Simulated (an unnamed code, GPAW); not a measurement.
# Cutoff, mesh and smearing for 1T-CrTe2 monolayer

How do cutoff, mesh, smearing and the dipole layer change the work function of 1T-CrTe2 monolayer?

Method: unnamed-code plane waves; layer without images along its normal, relaxation of atoms and in-plane cell, in the first sound run; inputs show where later runs differ, in GPAW 26.7.0 and the unnamed code.

## 1. Set-up

The cell holds 3 atoms: 2 Te and 1 Cr. Its edges and angles: a = 3.690 Å, b = 3.690 Å, c = 19.155 Å, α = 90.0°, β = 90.0°, γ = 120.0°. Vacuum lies along c.

## 2. Relaxation

Forces are removed first; all later runs use this geometry.

Input file input.yaml:

```yaml
crystal:
  lattice:
    - [3.69, 0.0, 0.0]
    - [-1.845, 3.19563374, 0.0]
    - [0.0, 0.0, 19.1553769996]
  atoms:
    - { symbol: Te, position: [0.6666666667, 0.3333333333, 0.4176373036] }
    - { symbol: Cr, position: [0.0, 0.0, 0.5], spin: 3.0 }
    - { symbol: Te, position: [0.3333333333, 0.6666666667, 0.5823626964] }
  periodic: [true, true, false]
magnetization:
  spin_polarized: true
kpoints:
  mp_grid: { grid: [9, 9, 1] }
hamiltonian:
  xc: pbe
scf:
  occupations: { method: fermi_dirac, width: 0.05 }
relax:
  f_tol: 0.01
  max_steps: 90
  cell: {}
```

Launch:

```console
> dft run input.yaml --threads 4 --pin off --max-ram 8192MiB --backend cpu --events-out ev --progress --plain --runs-dir out
```

Numbers of over 12 decimals in the logs are rounded to 6 here.

The log of the run:

```text
Warning: crystal.periodic: the lattice vector that does not repeat stood 0.000° off the slab's normal, 19.155 Å along it as the deck builds it. The run solves the slab on a vector along the normal, 30.111 Å long, with every atom where it was (on the deck's vector they left 16.00 Å outside them, and the widest stretch free of ions among them is 1.58 Å). A fractional position that the run reports is one of the run's ce [...]
crystal.periodic: the lattice vector that does not repeat stood 0.000° off the slab's normal, 19.155 Å along it as the deck builds it. The run solves the slab on a vector along the normal, 30.111 Å long, with every atom where it was (on the deck's vector they left 16.00 Å outside them, and the widest stretch free of ions among them is 1.58 Å). A fractional position that the run reports is one of the run's cell, which [...]
Engine: dft, aarch64-unknown-linux-gnu
Pseudopotentials: kind: paw
Pseudopotential: Te, paw, valence charge 16, recommended cutoff 420 eV (normal), Te.paw
Pseudopotential: Cr, paw, valence charge 14, recommended cutoff 420 eV (normal), Cr.paw
Functional definition: PBE
  parameter kappa = 0.804
  parameter beta = 0.066725
  exchange = pbe_x(kappa = kappa, mu = beta*pi^2/3)
  correlation = pbe_c(beta = beta)
Crystal: 3 atoms, lattice volume = 355.063 Å³
Basis set: ecut = 420 eV, 6953 PW (Γ), exchange–correlation on 50×50×432 points (8 copies of the dense FFT grid, shifted against one another)
Bands: 30, of which v1, the nominal top of the filled ones, is band 23 counted from 1 (22 counted from 0)
Symmetry: 12 space group operations
Space group: P-3m1 (ITA 164), of the structure as read, at distance tolerance 7.1e-5 Å
Magnetic group: BNS 164.85 (UNI 1315), of the structure as read, at distance tolerance 7.1e-5 Å
k-points: 12 of 81
Non-local potential: Te, projectors of the file, l = 0: 2, l = 1: 2, l = 2: 2, l = 3: 2
Non-local potential: Cr, projectors of the file, l = 0: 3, l = 1: 2, l = 2: 3, l = 3: 1
PAW form: soft (Blöchl's): semilocal exchange-correlation on the pseudo side does not see the compensation charge
PAW one-centre angular grid: Te, 590 points (default); XC on 64 Gauss nodes
PAW one-centre angular grid: Cr, 590 points (default); XC on 64 Gauss nodes
Initial density: superposition of atomic densities (neutral atoms: chi_scale 0, normalization atom)
Starting moments: Σ|m| = 3 μB on 1 of 3 sites
Initial wavefunctions: pseudopotential atomic-orbital guess
Functional: x = pbe(κ = 0.804, μ = 0.219515), c = pbe(β = 0.066725)
SCF iter   1: F=—  HF=-17338.878326 eV  |F-HF|=—  |Δ(HF+E_count)|=         —  Δρ=2.13e-2 (↑2.13e-2 ↓1.42e-2)  dr2=4.34e0  dr2_m=1.40e-1  M=2.201 μB ∫|m|=2.950 μB  β_m=0.30  ethr=3.10e-3  ⟨swp⟩=16.9  Hψ=5313  notcnv=0
Mixer restart at iter 1: flushing history
preconditioner: auto → LDOS  [metal: Δε(μ)=0.063 eV  Ē_g=8.101 eV  σ=0.050 eV  W_gap=0.30  n_scr=18 (ndim 8)  ℏωp=8.4 eV  f_vac=0.752  D(μ)=2.57/eV (n_scr^D=10)]
spin=Collinear: LDOS preconditioning applied to the charge; magnetization (m = ρ↑ − ρ↓) channel mixes plain (no charge-response kernel on spin).
SCF iter   2: F=—  HF=-17338.193826 eV  |F-HF|=—  |Δ(HF+E_count)|=   6.84e-1  Δρ=1.02e-2 (↑1.02e-2 ↓9.68e-3)  dr2=1.38e0  dr2_m=5.19e-2  M=2.225 μB ∫|m|=3.024 μB  β_m=0.45  ethr=3.10e-3  ⟨swp⟩=3.6  Hψ=1621  notcnv=0  defer=40
SCF iter   3: F=—  HF=-17338.057490 eV  |F-HF|=—  |Δ(HF+E_count)|=   1.36e-1  Δρ=3.73e-3 (↑2.15e-3 ↓3.73e-3)  dr2=4.88e-2  dr2_m=1.95e-2  M=2.273 μB ∫|m|=3.103 μB  β_m=0.58  ethr=3.01e-3  ⟨swp⟩=3.1  Hψ=1139  notcnv=0  defer=40
SCF iter   4: F=—  HF=-17338.079690 eV  |F-HF|=—  |Δ(HF+E_count)|=         —  Δρ=1.97e-3 (↑1.97e-3 ↓1.54e-3)  dr2=2.40e-3  dr2_m=9.45e-3  M=2.319 μB ∫|m|=3.198 μB  β_m=0.58  ethr=1.06e-4  ⟨swp⟩=3.3  Hψ=1764  notcnv=0  defer=46
SCF iter   5: F=—  HF=-17338.080723 eV  |F-HF|=—  |Δ(HF+E_count)|=   1.03e-3  Δρ=7.55e-4 (↑7.55e-4 ↓5.89e-4)  dr2=2.99e-4  dr2_m=1.42e-3  M=2.315 μB ∫|m|=3.205 μB  β_m=0.75  ethr=5.22e-6  ⟨swp⟩=3.1  Hψ=1519  notcnv=0  defer=46
SCF iter   6: F=—  HF=-17338.080822 eV  |F-HF|=—  |Δ(HF+E_count)|=   9.92e-5  Δρ=8.01e-5 (↑8.01e-5 ↓3.53e-5)  dr2=2.11e-5  dr2_m=7.11e-6  M=2.314 μB ∫|m|=3.210 μB  β_m=0.79  ethr=6.51e-7  ⟨swp⟩=3.7  Hψ=1737  notcnv=0  defer=46
SCF iter   7: F=—  HF=-17338.080832 eV  |F-HF|=—  |Δ(HF+E_count)|=   1.02e-5  Δρ=1.98e-5 (↑1.98e-5 ↓1.21e-5)  dr2=1.04e-6  dr2_m=6.07e-7  M=2.313 μB ∫|m|=3.210 μB  β_m=0.80  ethr=4.58e-8  ⟨swp⟩=3.2  Hψ=1477  notcnv=0  defer=46
SCF iter   8: F=—  HF=-17338.080834 eV  |F-HF|=—  |Δ(HF+E_count)|=   1.87e-6  Δρ=3.55e-6 (↑3.55e-6 ↓2.91e-6)  dr2=7.00e-8  dr2_m=1.69e-8  M=2.313 μB ∫|m|=3.210 μB  β_m=0.87  ethr=2.26e-9  ⟨swp⟩=3.6  Hψ=1512  notcnv=0  defer=46
SCF iter   9: F=-17338.080834 eV  HF=-17338.080834 eV  |F-HF|=8.00e-9  |Δ(HF+E_count)|=   1.67e-7  Δρ=1.26e-6 (↑4.27e-7 ↓1.26e-6)  dr2=1.42e-8  dr2_m=1.11e-9  M=2.313 μB ∫|m|=3.210 μB  ethr=1.52e-10  ⟨swp⟩=3.9  Hψ=3204  notcnv=0
SCF 1 converged in 9 iterations: F = -17338.080834 eV  dr2 = 1.42e-8
  greatest PAW one-centre occupation: 1.000 electrons in one spin orbital (limit 2), on the Cr atom at site 1 (counted from 0), in its partial waves of l = 0
relax step   1: F+E_penalty+E_count = -17338.08083434 eV  Δ(F+E_penalty+E_count) = +0.000e0 eV  max|allowed force component| = 6.457e-1 eV/Å  Δτ_max = 0.0000 Å  P = +1.788 N/m  Ω = 355.063 Å³  fix = [c, alpha, beta]  reactions: c +0.000 N/m  (9 SCF iters, dr2 threshold 1.00e-7 eV, accepted)
Crystal: 3 atoms, lattice volume = 354.263 Å³
Initial density: handed on by an earlier stage of this run
Starting moments: Σ|m| = 3 μB on 1 of 3 sites; this step starts from the density that it was given
Initial wavefunctions: those handed on with the density
iter 1 solved again at ethr=7.99e-5 eV; its pass at ethr=3.10e-3 eV (dr2=3.68e-2 eV) is discarded
SCF iter   1: F=—  HF=-17338.065482 eV  |F-HF|=—  |Δ(HF+E_count)|=         —  Δρ=5.44e-3 (↑5.44e-3 ↓4.43e-3)  dr2=3.20e-2  dr2_m=6.75e-2  M=2.603 μB ∫|m|=3.484 μB  β_m=0.30  ethr=7.99e-5  ⟨swp⟩=2.8  Hψ=5081  notcnv=0
preconditioner: auto → LDOS  [metal: Δε(μ)=0.077 eV  Ē_g=7.433 eV  σ=0.050 eV  W_gap=0.34  n_scr=18 (ndim 8)  ℏωp=8.4 eV  f_vac=0.744  D(μ)=1.50/eV (n_scr^D=8)]
spin=Collinear: LDOS preconditioning applied to the charge; magnetization (m = ρ↑ − ρ↓) channel mixes plain (no charge-response kernel on spin).
SCF iter   2: F=—  HF=-17338.072446 eV  |F-HF|=—  |Δ(HF+E_count)|=   6.96e-3  Δρ=3.61e-3 (↑3.61e-3 ↓3.19e-3)  dr2=1.32e-2  dr2_m=3.21e-2  M=2.603 μB ∫|m|=3.487 μB  β_m=0.61  ethr=6.95e-5  ⟨swp⟩=2.3  Hψ=1002  notcnv=0
[...]
SCF iter   4: F=—  HF=-17338.134832 eV  |F-HF|=—  |Δ(HF+E_count)|=   2.88e-5  Δρ=2.02e-5 (↑1.90e-5 ↓2.02e-5)  dr2=1.05e-6  dr2_m=6.56e-7  M=2.490 μB ∫|m|=3.380 μB  β_m=0.72  ethr=9.63e-8  ⟨swp⟩=3.4  Hψ=1543  notcnv=0
SCF iter   5: F=—  HF=-17338.134839 eV  |F-HF|=—  |Δ(HF+E_count)|=   6.91e-6  Δρ=1.20e-5 (↑1.20e-5 ↓6.11e-6)  dr2=5.41e-7  dr2_m=1.87e-7  M=2.490 μB ∫|m|=3.380 μB  β_m=0.71  ethr=2.29e-9  ⟨swp⟩=3.5  Hψ=1557  notcnv=0
SCF iter   6: F=-17338.134839 eV  HF=-17338.134839 eV  |F-HF|=7.62e-8  |Δ(HF+E_count)|=   3.34e-7  Δρ=3.18e-6 (↑3.18e-6 ↓2.14e-6)  dr2=7.71e-8  dr2_m=7.47e-9  M=2.490 μB ∫|m|=3.380 μB  ethr=6.52e-10  ⟨swp⟩=4.2  Hψ=3344  notcnv=0
SCF 3 converged in 6 iterations: F = -17338.134839 eV  dr2 = 7.71e-8
relax step   3: F+E_penalty+E_count = -17338.13483949 eV  Δ(F+E_penalty+E_count) = -5.193e-2 eV  max|allowed force component| = 5.207e-2 eV/Å  Δτ_max = 0.0876 Å  P = -0.118 N/m  Ω = 356.157 Å³  energy of the carried Pulay correction = -5.044e-5 eV  fix = [c, alpha, beta]  reactions: c -0.000 N/m  (6 SCF iters, dr2 threshold 3.00e-7 eV, accepted)
[...]
relax step   4: F+E_penalty+E_count = -17338.13524255 eV  Δ(F+E_penalty+E_count) = -4.031e-4 eV  max|allowed force component| = 4.107e-3 eV/Å  Δτ_max = 0.0088 Å  P = +0.014 N/m  Ω = 356.297 Å³  energy of the carried Pulay correction = -5.689e-5 eV  fix = [c, alpha, beta]  reactions: c +0.000 N/m  (5 SCF iters, dr2 threshold 1.69e-7 eV, accepted)
Initial wavefunctions: pseudopotential atomic-orbital guess (no wavefunctions were taken with the density)
iter 1 solved again at ethr=1.35e-6 eV; its pass at ethr=3.10e-3 eV (dr2=6.21e-4 eV) is discarded
SCF iter   1: F=—  HF=-17338.134219 eV  |F-HF|=—  |Δ(HF+E_count)|=         —  Δρ=2.16e-5 (↑2.16e-5 ↓1.76e-5)  dr2=1.45e-7  dr2_m=5.00e-8  M=2.474 μB ∫|m|=3.366 μB  β_m=0.65  ethr=1.35e-6  ⟨swp⟩=5.9  Hψ=7825  notcnv=0
eigensolver tolerance schedule: the retry pair's looser diagonalisation over-reported the residual by 4286.71 of it (diagonalisation noise at an unbounded share of the residual, at the tolerance the schedule requests for it); recorded, not acted on — ethr = c·dr2/N_el stays at c = 1.0e-1
preconditioner: auto → LDOS  [metal: Δε(μ)=0.075 eV  Ē_g=7.582 eV  σ=0.050 eV  W_gap=0.34  n_scr=14 (ndim 8)  ℏωp=8.3 eV  f_vac=0.752  D(μ)=2.12/eV (n_scr^D=8)]
spin=Collinear: LDOS preconditioning applied to the charge; magnetization (m = ρ↑ − ρ↓) channel mixes plain (no charge-response kernel on spin).
SCF iter   2: F=—  HF=-17338.135074 eV  |F-HF|=—  |Δ(HF+E_count)|=   8.55e-4  Δρ=7.60e-6 (↑7.60e-6 ↓6.19e-6)  dr2=1.78e-8  dr2_m=8.03e-9  M=2.474 μB ∫|m|=3.366 μB  β_m=0.58  ethr=3.15e-10  ⟨swp⟩=4.9  Hψ=2254  notcnv=0
SCF iter   3: F=—  HF=-17338.135267 eV  |F-HF|=—  |Δ(HF+E_count)|=   1.93e-4  Δρ=2.16e-6 (↑2.16e-6 ↓1.78e-6)  dr2=2.54e-9  dr2_m=5.71e-10  M=2.474 μB ∫|m|=3.366 μB  β_m=0.59  ethr=3.86e-11  ⟨swp⟩=3.8  Hψ=1595  notcnv=0
SCF iter   4: F=—  HF=-17338.135308 eV  |F-HF|=—  |Δ(HF+E_count)|=   4.04e-5  Δρ=1.44e-7 (↑1.44e-7 ↓1.36e-7)  dr2=1.75e-10  dr2_m=5.17e-11  M=2.474 μB ∫|m|=3.366 μB  β_m=0.62  ethr=5.53e-12  ⟨swp⟩=5.0  Hψ=1813  notcnv=0  defer=2
SCF iter   5: F=—  HF=-17338.135303 eV  |F-HF|=—  |Δ(HF+E_count)|=   4.83e-6  Δρ=5.91e-8 (↑5.19e-8 ↓5.91e-8)  dr2=1.55e-11  dr2_m=7.72e-12  M=2.474 μB ∫|m|=3.366 μB  β_m=0.63  ethr=1.00e-12  ⟨swp⟩=4.4  Hψ=1497  notcnv=0  defer=2
iter 6 met the thresholds in force, and the SCF goes on: an eigenvalue changes by 1.44 meV, over its tolerance of 0.05 meV (output.eigenvalues, Limitations)
SCF iter   6: F=-17338.135303 eV  HF=-17338.135303 eV  |F-HF|=2.28e-8  |Δ(HF+E_count)|=   8.03e-9  Δρ=2.92e-8 (↑2.92e-8 ↓2.21e-8)  dr2=7.18e-12  dr2_m=1.26e-12  M=2.474 μB ∫|m|=3.366 μB  β_m=0.81  ethr=1.00e-12  ⟨swp⟩=7.2  Hψ=3783  notcnv=0
iter 7 met the thresholds in force, and the SCF goes on: an eigenvalue changes by 0.66 meV, over its tolerance of 0.05 meV (output.eigenvalues, Limitations)
SCF iter   7: F=-17338.135303 eV  HF=-17338.135303 eV  |F-HF|=5.46e-10  |Δ(HF+E_count)|=   2.22e-8  Δρ=6.18e-9 (↑6.18e-9 ↓3.94e-9)  dr2=5.40e-13  dr2_m=2.63e-14  M=2.474 μB ∫|m|=3.366 μB  β_m=1.00  ethr=1.00e-12  ⟨swp⟩=6.0  Hψ=3163  notcnv=0
Mixer restart at iter 7: flushing history
SCF iter   8: F=-17338.135303 eV  HF=-17338.135303 eV  |F-HF|=1.56e-10  |Δ(HF+E_count)|=  6.00e-10  Δρ=1.25e-8 (↑1.25e-8 ↓5.51e-9)  dr2=2.81e-12  dr2_m=4.66e-14  M=2.474 μB ∫|m|=3.366 μB  ethr=1.00e-12  ⟨swp⟩=5.3  Hψ=2866  notcnv=0
SCF 5 converged in 8 iterations: F = -17338.135303 eV  dr2 = 2.81e-12
relax step   5: F+E_penalty+E_count = -17338.13530273 eV  Δ(F+E_penalty+E_count) = -6.018e-5 eV  max|allowed force component| = 4.126e-3 eV/Å  Δτ_max = 0.0000 Å  P = +0.014 N/m  Ω = 356.297 Å³  fix = [c, alpha, beta]  reactions: c +0.000 N/m  stress off target by 1.38e-2 N/m on what of the cell is left free  SCF on the basis re-selected at this cell (its energy is not comparable with the rows above)  (8 SCF iters)
basis re-selected at this cell: Δ(F+E_penalty+E_count) = -6.018e-5 eV, ΔP = +0.000 N/m vs the last step (what re-selecting the basis moved, of the pressure what is left beyond the Pulay correction that the steps carried, after the strain that the cell walked since its last selection, with what the two solves' SCF thresholds leave and, on support functions, any second-order correction that the steps lacked; it is no m [...]
SCF converged after 8 iterations
an eigenvalue changed by more than its tolerance at an iteration that met the thresholds in force, so the SCF went on 2 times, its first undamped step at iteration 7: the last check found none over its tolerance
Magnetization: 2.4739 μB (24.2369 up, 21.7631 down)
Absolute magnetization: 3.3702 μB (∫|ρ↑−ρ↓|, with the PAW one-centre terms)
Spin contamination: 0.2366 ħ² per cell (⟨S²⟩ above its minimum at these occupations)
Per-site moments (μB) at R_I (Å): [(-0.132634, 1.115554), (2.682395, 1.115554), (-0.132634, 1.115554)]
Free energy (F): -17338.135303 eV
Harris-Foulkes:  -17338.135303 eV  (|F-HF|=1.56e-10)
Internal energy: -17338.117982 eV  (E = F + TS)
E sigma→0 (E₀):  -17338.126643 eV
Entropy (-TS):   -0.017320 eV (-5.773 meV/atom)
Fermi energy:    -5.128049 eV
--- Per-component energies (eV) ---
  E_band       = -1429.828713
  E_kinetic    = 702.510034
  E_local      = -98389.094719  (includes V_loc(G=0)·N_el)
  E_nonlocal   = -537.606588
  E_hartree    = 49091.304640
  E_xc         = -386.644609
  E_vxc        = -384.178581  (∫ρ·V_xc dr)
  E_paw        = -10523.035124  (= ΣΔE_a)
  E_vpaw       = -1004.068386  (= ΣTr[D̂ρ^β])
  E_aug_tail   = -0.000026  (compensation charges beyond the density's cutoff)
  E_ewald      = 42704.448409
  E_smearing   = -0.017320  (= −TS)
  E_closure    = 0.000000  (closes the sum)
  Σ components = -17338.135303   (vs F -17338.135303, Δ=0.00e0)
--- Forces (eV/Å), atoms counted from 1 ---
  atom   1  Te     0.00000000     0.00000000    -0.00412616
  atom   2  Cr    -0.00000000    -0.00000000     0.00000000
  atom   3  Te    -0.00000000    -0.00000000     0.00412616
  max |Σ_I F_I| component: 8.67e-19 eV/Å
--- 2D stress c σ (N/m, compression-positive) ---
        0.013776      -0.000000       0.000000
       -0.000000       0.013776      -0.000000
        0.000000      -0.000000       0.000000
  P = ½ c Tr σ = 0.0138 N/m
--- Relaxed structure (4 steps of the walk, 4 accepted, 1 SCFs on fresh bases) ---
  F+E_penalty+E_count = -17338.13530273 eV   max|allowed force component| = 4.126e-3 eV/Å   (the final SCF, on the basis selected at the relaxed cell)
  cell:  # Å, volume = 356.2972 Å³
    - [3.696409, 0.0, 0]
    - [-1.848205, 3.201184, 0]
    - [0, 0, 30.110754]
  atoms:
    - { symbol: Te, position: [0.666667, 0.333333, 0.262917] }
    - { symbol: Cr, position: [0, 0, 0.318082] }
    - { symbol: Te, position: [0.333333, 0.666667, 0.373247] }
```

Elapsed: 19 s, on 4 threads of Arm Neoverse V2, shared host; peak memory 0.81 GiB.

The steps of the relaxation:

```
step  energy less that of the first step (eV)  largest force component (eV/Å)  volume (Å³)
   1                                   0.0000                          0.6457       355.06
   2                                  -0.0021                          0.5607       354.26
   3                                  -0.0540                          0.0521       356.16
   4                                  -0.0544                          0.0041       356.30
  5*                                  -0.0545                          0.0041       356.30
```

Relaxation steps marked * repeat the geometry before them on a plane-wave basis chosen anew for their cell, so energy and pressure can jump there.

Forces are held to the 12 operations that the run works with; a distortion that breaks them can't arise in this run.

```
cell as run  before  after  change
      a (Å)   3.690  3.696  +0.2 %
      b (Å)   3.690  3.696  +0.2 %
```

The atoms that moved most (Å, along periodic axes as changes of fractional coordinates times the final cell, across vacuum about the mean position):

```
atom     dx     dy      dz  length
 Te1  0.000  0.000  -0.083   0.083
 Te3  0.000  0.000   0.083   0.083
```

Final coordinates:

```xyz
3
Lattice="3.6964 0.0000 0.0000 -1.8482 3.2012 0.0000 0.0000 0.0000 30.1108" Properties=species:S:1:pos:R:3
Te    1.8482    1.0671    7.9166
Cr    0.0000    0.0000    9.5777
Te    0.0000    2.1341   11.2388
```

This step gave:

```yaml
free_energy: -17338.1353 eV
smearing_term_ts: 0.01732 eV
magnetization: 2.474 μB
absolute_magnetization: 3.370 μB
site_moments: -0.1326, 2.682, -0.1326 μB
symmetry_operations: 12
```

Site moment by atom:

```
atom  site moment (μB)
 Te1             -0.13
 Cr2              2.68
 Te3             -0.13
```

The relaxation lowered the energy of the cell by 0.0545 eV.

(Part 1 of 3 ends here.)

[Logs are printed without paths, hosts, clocks, repeated set-up lines and the standing remarks that a program may print on its own settings, such as how far it seeks lower states.]

[Hosts, paths, dates, database ids (printed as entryN), source tags and the programs' standing remarks are cut or masked in the printed files.]
